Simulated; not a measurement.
Records of electronic-structure calculations.

**LiHOs: relaxing a made-up structure**

The structure is tetragonal, space group P4/mmm (No. 123). Conventional cell: a = 2.682 Å, b = 2.682 Å, c = 4.361 Å, α = 90.00°, β = 90.00°, γ = 90.00°. Nearest to Os lie 4 H at 1.90 Å. Nearest to Li lie 2 H at 2.18 Å. Nearest to H lie 4 Os at 1.90 Å. Farther neighbours are not listed.

```yaml
method: DFT, PBE, plane-wave PAW, files of the set soft_1, scalar-relativistic, no spin, cell and ions relaxed at zero pressure; PAW set soft_1 (and 1 further level or step)
program: unnamed code
settings_of_one_run: cutoff 420 eV, 10×10×7 k-mesh, Fermi-Dirac occupations, smearing width 0.05 eV, PAW set soft 1
cost: 2 runs, 6.5 s in all on 4 threads of Arm Neoverse V2, shared host (the runs of this entry)
notes: Bands cross the Fermi level, so it is a metal or semimetal at this level. Spin-orbit coupling is left out, which can matter for elements this heavy. The runs have no spin, and magnetism wasn’t tested.
space_group_relaxed: P4/mmm
conventional_cell: a = 2.682, b = 2.682, c = 4.361 Å; α = 90.0°, β = 90.0°, γ = 90.0°
volume_per_atom: 10.46 Å³ (guess 9.79)
```

LiHOs relaxes to P4/mmm with a = 2.682, b = 2.682 and c = 4.361 Å. The guessed volume was 6 % too small.

[Logs are printed without paths, hosts, clocks, repeated set-up lines and the standing remarks that a program may print on its own settings, such as how far it seeks lower states.]

[Hosts, paths, dates, database ids (printed as entryN), source tags and the programs' standing remarks are cut or masked in the printed files.]
